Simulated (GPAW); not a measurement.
# C K-edge XANES of zinc-blende (SiC)₁₋ₓ(GeC)ₓ at x = 0

What does the C K edge look like in zinc-blende (SiC)₁₋ₓ(GeC)ₓ at x = 0?

Calculated with GPAW 26.7.0; X-ray absorption from dipole matrix elements to empty bands, plane-wave PAW PBE.

Report form: the programs' logs are mostly left out.

**1. The structure**

Symmetry: F-43m, No. 216, cubic system. The conventional cell has a = 4.360 Å, b = 4.360 Å, c = 4.360 Å, α = 90.00°, β = 90.00°, γ = 90.00°. Nearest to Si lie 4 C at 1.89 Å. Nearest to C lie 4 Si at 1.89 Å. 16-atom zinc-blende cell, 0 of 8 Si sites taken by Ge at random, lattice constants typed for the ends and interpolated (Vegard). Farther neighbours are not listed.

Structure file:

```xyz
16
Lattice="0.0000 4.3600 4.3600 4.3600 0.0000 4.3600 4.3600 4.3600 0.0000" Properties=species:S:1:pos:R:3 pbc="T T T"
Si    0.0000    0.0000    0.0000
C     1.0900    1.0900    1.0900
Si    2.1800    2.1800    0.0000
C     3.2700    3.2700    1.0900
Si    2.1800    0.0000    2.1800
C     3.2700    1.0900    3.2700
Si    4.3600    6.5400    6.5400
C     5.4500    3.2700    3.2700
Si    0.0000    2.1800    2.1800
C     1.0900    3.2700    3.2700
Si    6.5400    4.3600    6.5400
C     3.2700    5.4500    3.2700
Si    2.1800    2.1800    4.3600
C     3.2700    3.2700    5.4500
Si    4.3600    4.3600    4.3600
C     5.4500    5.4500    5.4500
```

**2. Ground state of the crystal**

A plain self-consistent run shows whether there is a gap, which decides the set-up of the core-hole run.

The input, scf.py:

```python
import numpy as np
from ase import Atoms
from ase.parallel import parprint, paropen
from gpaw import GPAW, PW, FermiDirac, Mixer, MixerDif, setup_paths
from gpaw.test import gen
setup_paths.insert(0, '.')
gen('C', name='nch1s', xcname='PBE', corehole=(1, 0, 0), write_xml=True)
from gpaw.mpi import world
world.barrier()

atoms = Atoms('SiCSiCSiCSiCSiCSiCSiCSiC',
    cell=[[0, 4.36, 4.36],
     [4.36, 0, 4.36],
     [4.36, 4.36, 0]],
    scaled_positions=[[0, 0, 0],
     [0.125, 0.125, 0.125],
     [0, 0, 0.5],
     [0.125, 0.125, 0.625],
     [0, 0.5, 0],
     [0.125, 0.625, 0.125],
     [1, 0.5, 0.5],
     [0.125, 0.625, 0.625],
     [0.5, 0, 0],
     [0.625, 0.125, 0.125],
     [0.5, 1, 0.5],
     [0.625, 0.125, 0.625],
     [0.5, 0.5, 0],
     [0.625, 0.625, 0.125],
     [0.5, 0.5, 0.5],
     [0.625, 0.625, 0.625]],
    pbc=True)
atoms.calc = calc = GPAW(legacy_gpaw=True, mode=PW(500, force_complex_dtype=True), xc='PBE', setups={1: 'nch1s'},
    kpts={'size': (5, 5, 5), 'gamma': True}, occupations=FermiDirac(0.05),
    charge=0, mixer=Mixer(0.1, 5, 50), maxiter=150,
    convergence={'density': 0.0001, 'eigenstates': 1e-6}, txt='scf.txt')
energy = atoms.get_potential_energy() + calc.get_reference_energy()
ef = calc.get_fermi_level()
out = dict(energy=energy, fermi=ef, forces=atoms.get_forces().tolist())
parprint(f'all-electron energy {energy:.4f} eV, Fermi level {ef:.4f} eV')
ev = np.array([[calc.get_eigenvalues(k, s) for k in range(len(calc.get_ibz_k_points()))] for s in range(calc.get_number_of_spins())])
out['homo'], out['lumo'], out['counts'] = ev[ev < ef].max(), ev[ev > ef].min(), sorted(set((ev < ef).sum((0, 2)).tolist()))
out['filled'] = (ev[:, 0] < ef).sum(1).tolist()
import json
with paropen('out.json', 'w') as f:
    json.dump(out, f)
```

On the command line:

```console
OMP_NUM_THREADS=1 mpirun -n 4 gpaw python scf.py
```

Run time: 26 s. Hardware: 4 MPI ranks of Arm Neoverse V1, shared host; peak memory 0.28 GiB; 1.7 min of CPU time.

The mesh shows a gap of 1.35 eV. The excited electron is kept all the same, so that all members of the series, with or without a gap, are treated alike.

**3. Reference energy of the cell**

The photon energy needs a difference of total energies, so the cell and mesh of the coming hole run are first run without a hole.

scf.py: that of step 2 with these lines changed.

```diff
@@ -20,3 +20,3 @@
      [0.125, 0.625, 0.125],
-     [1, 0.5, 0.5],
+     [0, 0.5, 0.5],
      [0.125, 0.625, 0.625],
@@ -24,3 +24,3 @@
      [0.625, 0.125, 0.125],
-     [0.5, 1, 0.5],
+     [0.5, 0, 0.5],
      [0.625, 0.125, 0.625],
@@ -32,3 +32,3 @@
 atoms.calc = calc = GPAW(legacy_gpaw=True, mode=PW(500, force_complex_dtype=True), xc='PBE', setups={1: 'nch1s'},
-    kpts={'size': (5, 5, 5), 'gamma': True}, occupations=FermiDirac(0.05),
+    kpts={'size': (3, 3, 3), 'gamma': True}, occupations=FermiDirac(0.02),
     charge=0, mixer=Mixer(0.1, 5, 50), maxiter=150,
```

The job ended after 12 s (4 MPI ranks; peak memory 0.23 GiB; 47 s of CPU time).

Reference energy: -71431.433 eV with the cores included.

**4. Spectrum with XCH, C atom 2**

The holes are 6.2 Å apart. In GPAW the data set carries the hole's charge, so charge=0 means a charged cell and charge=-1 a neutral one. The excited electron is kept in the cell, where it fills the lowest empty states and screens the hole. After the field has converged, empty bands are computed with the density fixed and the dipole matrix elements are summed.

The absorber has 4 Si at 1.89 Å (tetrahedral).

The input, xas.py:

```python
import numpy as np
from ase import Atoms
from ase.parallel import parprint, paropen
from gpaw import GPAW, PW, FermiDirac, Mixer, MixerDif, setup_paths
from gpaw.test import gen
setup_paths.insert(0, '.')
gen('C', name='fch1s', xcname='PBE', corehole=(1, 0, 1), write_xml=True)
from gpaw.mpi import world
world.barrier()

atoms = Atoms('SiCSiCSiCSiCSiCSiCSiCSiC',
    cell=[[0, 4.36, 4.36],
     [4.36, 0, 4.36],
     [4.36, 4.36, 0]],
    scaled_positions=[[0, 0, 0],
     [0.125, 0.125, 0.125],
     [0, 0, 0.5],
     [0.125, 0.125, 0.625],
     [0, 0.5, 0],
     [0.125, 0.625, 0.125],
     [0, 0.5, 0.5],
     [0.125, 0.625, 0.625],
     [0.5, 0, 0],
     [0.625, 0.125, 0.125],
     [0.5, 0, 0.5],
     [0.625, 0.125, 0.625],
     [0.5, 0.5, 0],
     [0.625, 0.625, 0.125],
     [0.5, 0.5, 0.5],
     [0.625, 0.625, 0.625]],
    pbc=True)
atoms.calc = calc = GPAW(legacy_gpaw=True, mode=PW(500, force_complex_dtype=True), xc='PBE', setups={1: 'fch1s'},
    kpts={'size': (3, 3, 3), 'gamma': True}, occupations=FermiDirac(0.04),
    charge=-1, mixer=Mixer(0.1, 5, 50), maxiter=150,
    convergence={'density': 0.0001, 'eigenstates': 1e-6}, txt='scf.txt')
energy = atoms.get_potential_energy() + calc.get_reference_energy()
ef = calc.get_fermi_level()
out = dict(energy=energy, fermi=ef, forces=atoms.get_forces().tolist())
parprint(f'all-electron energy {energy:.4f} eV, Fermi level {ef:.4f} eV')
ev = np.array([[calc.get_eigenvalues(k, s) for k in range(len(calc.get_ibz_k_points()))] for s in range(calc.get_number_of_spins())])
out['homo'], out['lumo'], out['counts'] = ev[ev < ef].max(), ev[ev > ef].min(), sorted(set((ev < ef).sum((0, 2)).tolist()))
out['filled'] = (ev[:, 0] < ef).sum(1).tolist()

from ase.units import Ha
from gpaw.xas import dipole_matrix_elements
nb = int(calc.get_number_of_electrons() / 2) + 87
top, nb = nb, nb + 8 + nb // 12
nscf = calc.fixed_density(kpts={'size': (5, 5, 5), 'gamma': True}, nbands=nb,
    convergence={'bands': top, 'eigenstates': 5e-3}, maxiter=60, txt='nscf.txt')
cell = atoms.cell.array
ops = [cell.T @ U.T @ np.linalg.inv(cell.T) for U in nscf.wfs.kd.symmetry.op_scc]
filled = [32]  # bands filled in the ground state, by spin
E = np.arange(-6, 30, 0.1)
fwhm = np.interp(E, [4, 25], [0.9, 3.5])
Y, X, zero, highest = 0, 0, 1e9, 1e9
for spin in range(nscf.get_number_of_spins()):
    wfs = nscf.wfs
    mine = wfs.bd.get_slice()  # this rank's bands
    A = dipole_matrix_elements(wfs.setups[1])
    eps = np.zeros((wfs.kd.nibzkpts, nb))
    d = np.zeros((3, A.shape[1], wfs.kd.nibzkpts, nb), complex)
    for kpt in wfs.kpt_u:
        if kpt.s == spin and 1 in kpt.P_ani:
            eps[kpt.k, mine] = kpt.eps_n * Ha
            d[:, :, kpt.k, mine] = (kpt.weight * wfs.nspins / 2) ** 0.5 * np.inner(A, kpt.P_ani[1])
    world.sum(eps)
    world.sum(d)
    T = np.einsum('amkn,bmkn->abkn', d, d.conj()).real
    T = sum(np.einsum('ai,ijkn,bj->abkn', R, T, R) for R in ops) / len(ops)
    empty = np.ones_like(eps, bool) & (np.arange(nb) >= filled[spin])
    zero, highest = min(zero, eps[empty].min()), min(highest, eps[:, top - 1].min())
    lines = [(eps, T, empty)] if spin == 0 else lines + [(eps, T, empty)]
for eps, T, empty in lines:
    f = np.einsum('aakn->akn', T).reshape(3, -1)
    x = eps.ravel() - zero
    w = np.interp(x, E, fwhm) / 2.35482
    g = np.exp(-0.5 * ((E[:, None] - x) / w) ** 2) / (w * (2 * np.pi) ** 0.5)
    Y = Y + (f * empty.ravel()) @ g.T
    X = X + (f * ~empty.ravel()) @ g.T
out.update(E=E.round(2).tolist(), xas=Y.tolist(), xes=X.tolist(), zero=zero, valid=highest - zero, nk=len(eps), nb=nb)
for i in range(0, len(E), 10):
    parprint(f'{E[i]:7.2f}', *(f'{v:10.3e}' for v in Y[:, i]))
import json
with paropen('out.json', 'w') as f:
    json.dump(out, f)
```

On the command line:

```console
OMP_NUM_THREADS=1 mpirun -n 4 gpaw python xas.py
```

Run time: 58 s. Hardware: 4 MPI ranks; peak memory 0.34 GiB; 3.9 min of CPU time.

The C K spectrum, C atom 2, excited-electron core hole (neutral cell) (energy from the bottom of the conduction band, which holds the excited electron; intensity scaled to a mean of 1 over the first 20 eV):

```tsv
E (eV)	intensity
-2.00	0.00
-1.25	0.00
-0.50	0.00
0.25	0.02
1.00	0.10
1.75	0.36
2.50	0.85
3.25	1.27
4.00	1.13
4.75	0.97
5.50	1.69
6.25	1.95
7.00	1.87
7.75	2.07
8.50	2.20
9.25	1.70
10.00	1.19
10.75	1.20
11.50	1.33
12.25	0.96
13.00	0.47
13.75	0.28
14.50	0.30
15.25	0.36
16.00	0.39
16.75	0.44
17.50	0.61
18.25	0.88
19.00	1.09
19.75	1.11
20.50	0.97
21.25	0.82
22.00	0.75
22.75	0.73
23.50	0.70
24.25	0.65
```

Main maxima below 24 eV (height): 3.2 eV (1.27), 6.1 eV (1.96), 8.3 eV (2.23), 11.4 eV (1.34) and 19.4 eV (1.13). A K edge sees empty p states on the absorber.

The total-energy difference is 289.90 eV. One term is added: -6.71 eV, since the hole is spin-paired here and a spin-polarised one costs that much less in the free atom (computed apart). The photon energy is then 283.19 eV. The functional leaves an error of a few eV in such absolute values.

**5. Cell without a hole, the energy reference**

The absorbing element, whose data set is made anew, changes for the next run, so it gets a reference energy of its own.

scf.py: that of step 3 with these lines changed.

```diff
@@ -6,3 +6,3 @@
 setup_paths.insert(0, '.')
-gen('C', name='nch1s', xcname='PBE', corehole=(1, 0, 0), write_xml=True)
+gen('Si', name='nch1s', xcname='PBE', corehole=(1, 0, 0), write_xml=True)
 from gpaw.mpi import world
@@ -31,3 +31,3 @@
     pbc=True)
-atoms.calc = calc = GPAW(legacy_gpaw=True, mode=PW(500, force_complex_dtype=True), xc='PBE', setups={1: 'nch1s'},
+atoms.calc = calc = GPAW(legacy_gpaw=True, mode=PW(500, force_complex_dtype=True), xc='PBE', setups={0: 'nch1s'},
     kpts={'size': (3, 3, 3), 'gamma': True}, occupations=FermiDirac(0.02),
```

On the command line:

```console
OMP_NUM_THREADS=1 mpirun -n 4 gpaw python scf.py
```

It took 10 s on 4 MPI ranks; peak memory 0.27 GiB.

Reference energy: -71431.433 eV with the cores included.

**6. Spectrum with XCH, Si atom 1**

The holes are 6.2 Å apart. The excited electron is kept in the cell, where it fills the lowest empty states and screens the hole. After the field has converged, empty bands are computed with the density fixed and the dipole matrix elements are summed.

The absorber has 4 C at 1.89 Å (tetrahedral).

xas.py: that of step 4 with these lines changed.

```diff
@@ -6,3 +6,3 @@
 setup_paths.insert(0, '.')
-gen('C', name='fch1s', xcname='PBE', corehole=(1, 0, 1), write_xml=True)
+gen('Si', name='fch1s', xcname='PBE', corehole=(1, 0, 1), write_xml=True)
 from gpaw.mpi import world
@@ -31,3 +31,3 @@
     pbc=True)
-atoms.calc = calc = GPAW(legacy_gpaw=True, mode=PW(500, force_complex_dtype=True), xc='PBE', setups={1: 'fch1s'},
+atoms.calc = calc = GPAW(legacy_gpaw=True, mode=PW(500, force_complex_dtype=True), xc='PBE', setups={0: 'fch1s'},
     kpts={'size': (3, 3, 3), 'gamma': True}, occupations=FermiDirac(0.04),
@@ -58,3 +58,3 @@
     mine = wfs.bd.get_slice()  # this rank's bands
-    A = dipole_matrix_elements(wfs.setups[1])
+    A = dipole_matrix_elements(wfs.setups[0])
     eps = np.zeros((wfs.kd.nibzkpts, nb))
@@ -62,5 +62,5 @@
     for kpt in wfs.kpt_u:
-        if kpt.s == spin and 1 in kpt.P_ani:
+        if kpt.s == spin and 0 in kpt.P_ani:
             eps[kpt.k, mine] = kpt.eps_n * Ha
-            d[:, :, kpt.k, mine] = (kpt.weight * wfs.nspins / 2) ** 0.5 * np.inner(A, kpt.P_ani[1])
+            d[:, :, kpt.k, mine] = (kpt.weight * wfs.nspins / 2) ** 0.5 * np.inner(A, kpt.P_ani[0])
     world.sum(eps)
```

On the command line:

```console
OMP_NUM_THREADS=1 mpirun -n 4 gpaw python xas.py
```

Run time: 36 s. Hardware: 4 MPI ranks; peak memory 0.29 GiB; 2.4 min of CPU time.

The Si K spectrum, Si atom 1, excited-electron core hole (neutral cell) (energy from the bottom of the conduction band, which holds the excited electron; intensity scaled to a mean of 1 over the first 20 eV):

```tsv
E (eV)	intensity
-2.0	0.00
-1.4	0.00
-0.8	0.00
-0.2	0.02
0.4	0.11
1.0	0.33
1.6	0.64
2.2	0.94
2.8	0.86
3.4	0.89
4.0	1.67
4.6	1.60
5.2	2.31
5.8	2.90
6.4	1.95
7.0	1.15
7.6	0.95
8.2	0.89
8.8	0.78
9.4	0.72
10.0	0.73
10.6	0.81
11.2	0.86
11.8	0.75
12.4	0.55
13.0	0.42
13.6	0.41
14.2	0.43
14.8	0.43
15.4	0.41
16.0	0.45
16.6	0.60
17.2	0.92
17.8	1.34
18.4	1.72
19.0	1.85
19.6	1.68
20.2	1.32
20.8	0.96
21.4	0.70
22.0	0.56
22.6	0.49
23.2	0.45
23.8	0.44
24.4	0.45
```

Main maxima below 24 eV (height): 2.4 eV (0.99), 4.2 eV (1.73), 5.7 eV (2.91), 11.1 eV (0.86) and 19.0 eV (1.85). 

The total-energy difference is 1853.30 eV. One term is added: -14.97 eV, since the hole is spin-paired here and a spin-polarised one costs that much less in the free atom (computed apart). The photon energy is then 1838.33 eV. The tabulated edge of the element is 1839 eV. The functional leaves an error of a few eV in such absolute values.

**7. Summary of results**

```json
{
  "absorber and edge": "C K, atom 2 of the ground-state input (counted from 1)",
  "surroundings": "4 Si at 1.89 Å (tetrahedral)",
  "highest intensity below 16 eV": "8.3 eV above the zero, height 2.23",
  "photon energy of the zero, with the added terms": "283.2 eV (raw 289.9 eV; uncertain by a few eV)"
}
```

**Reading.** The C K edge of atom 2, with 4 Si at 1.89 Å (tetrahedral), has its highest intensity of the first 16 eV at 8.3 eV above the zero, near 291 eV in photon energy (uncertain by a few eV), 2.2 times the mean level of the first 20 eV (Gaussian full width 0.9 eV up to 4 eV, rising linearly to 3.5 eV at 25 eV). The holes are only 6.2 Å apart, so the shape is probably not converged with cell size; no larger cell was run here. The mesh is coarse (0.25 Å⁻¹ between points), so small maxima may be mesh ripples.

[Logs are printed without paths, hosts, clocks, repeated set-up lines and the standing remarks that a program may print on its own settings, such as how far it seeks lower states.]

[Hosts, paths, dates, database ids (printed as entryN), source tags and the programs' standing remarks are cut or masked in the printed files.]

[Lists of maxima count a maximum above −3 eV only where it reaches 4 % of the highest in the window and stands out from its surroundings by 2 % of it (1.5 % where it reaches 55 %); shoulders and weaker maxima are passed over, and of the rest the first, up to two pre-edge ones and the few strongest are named.]
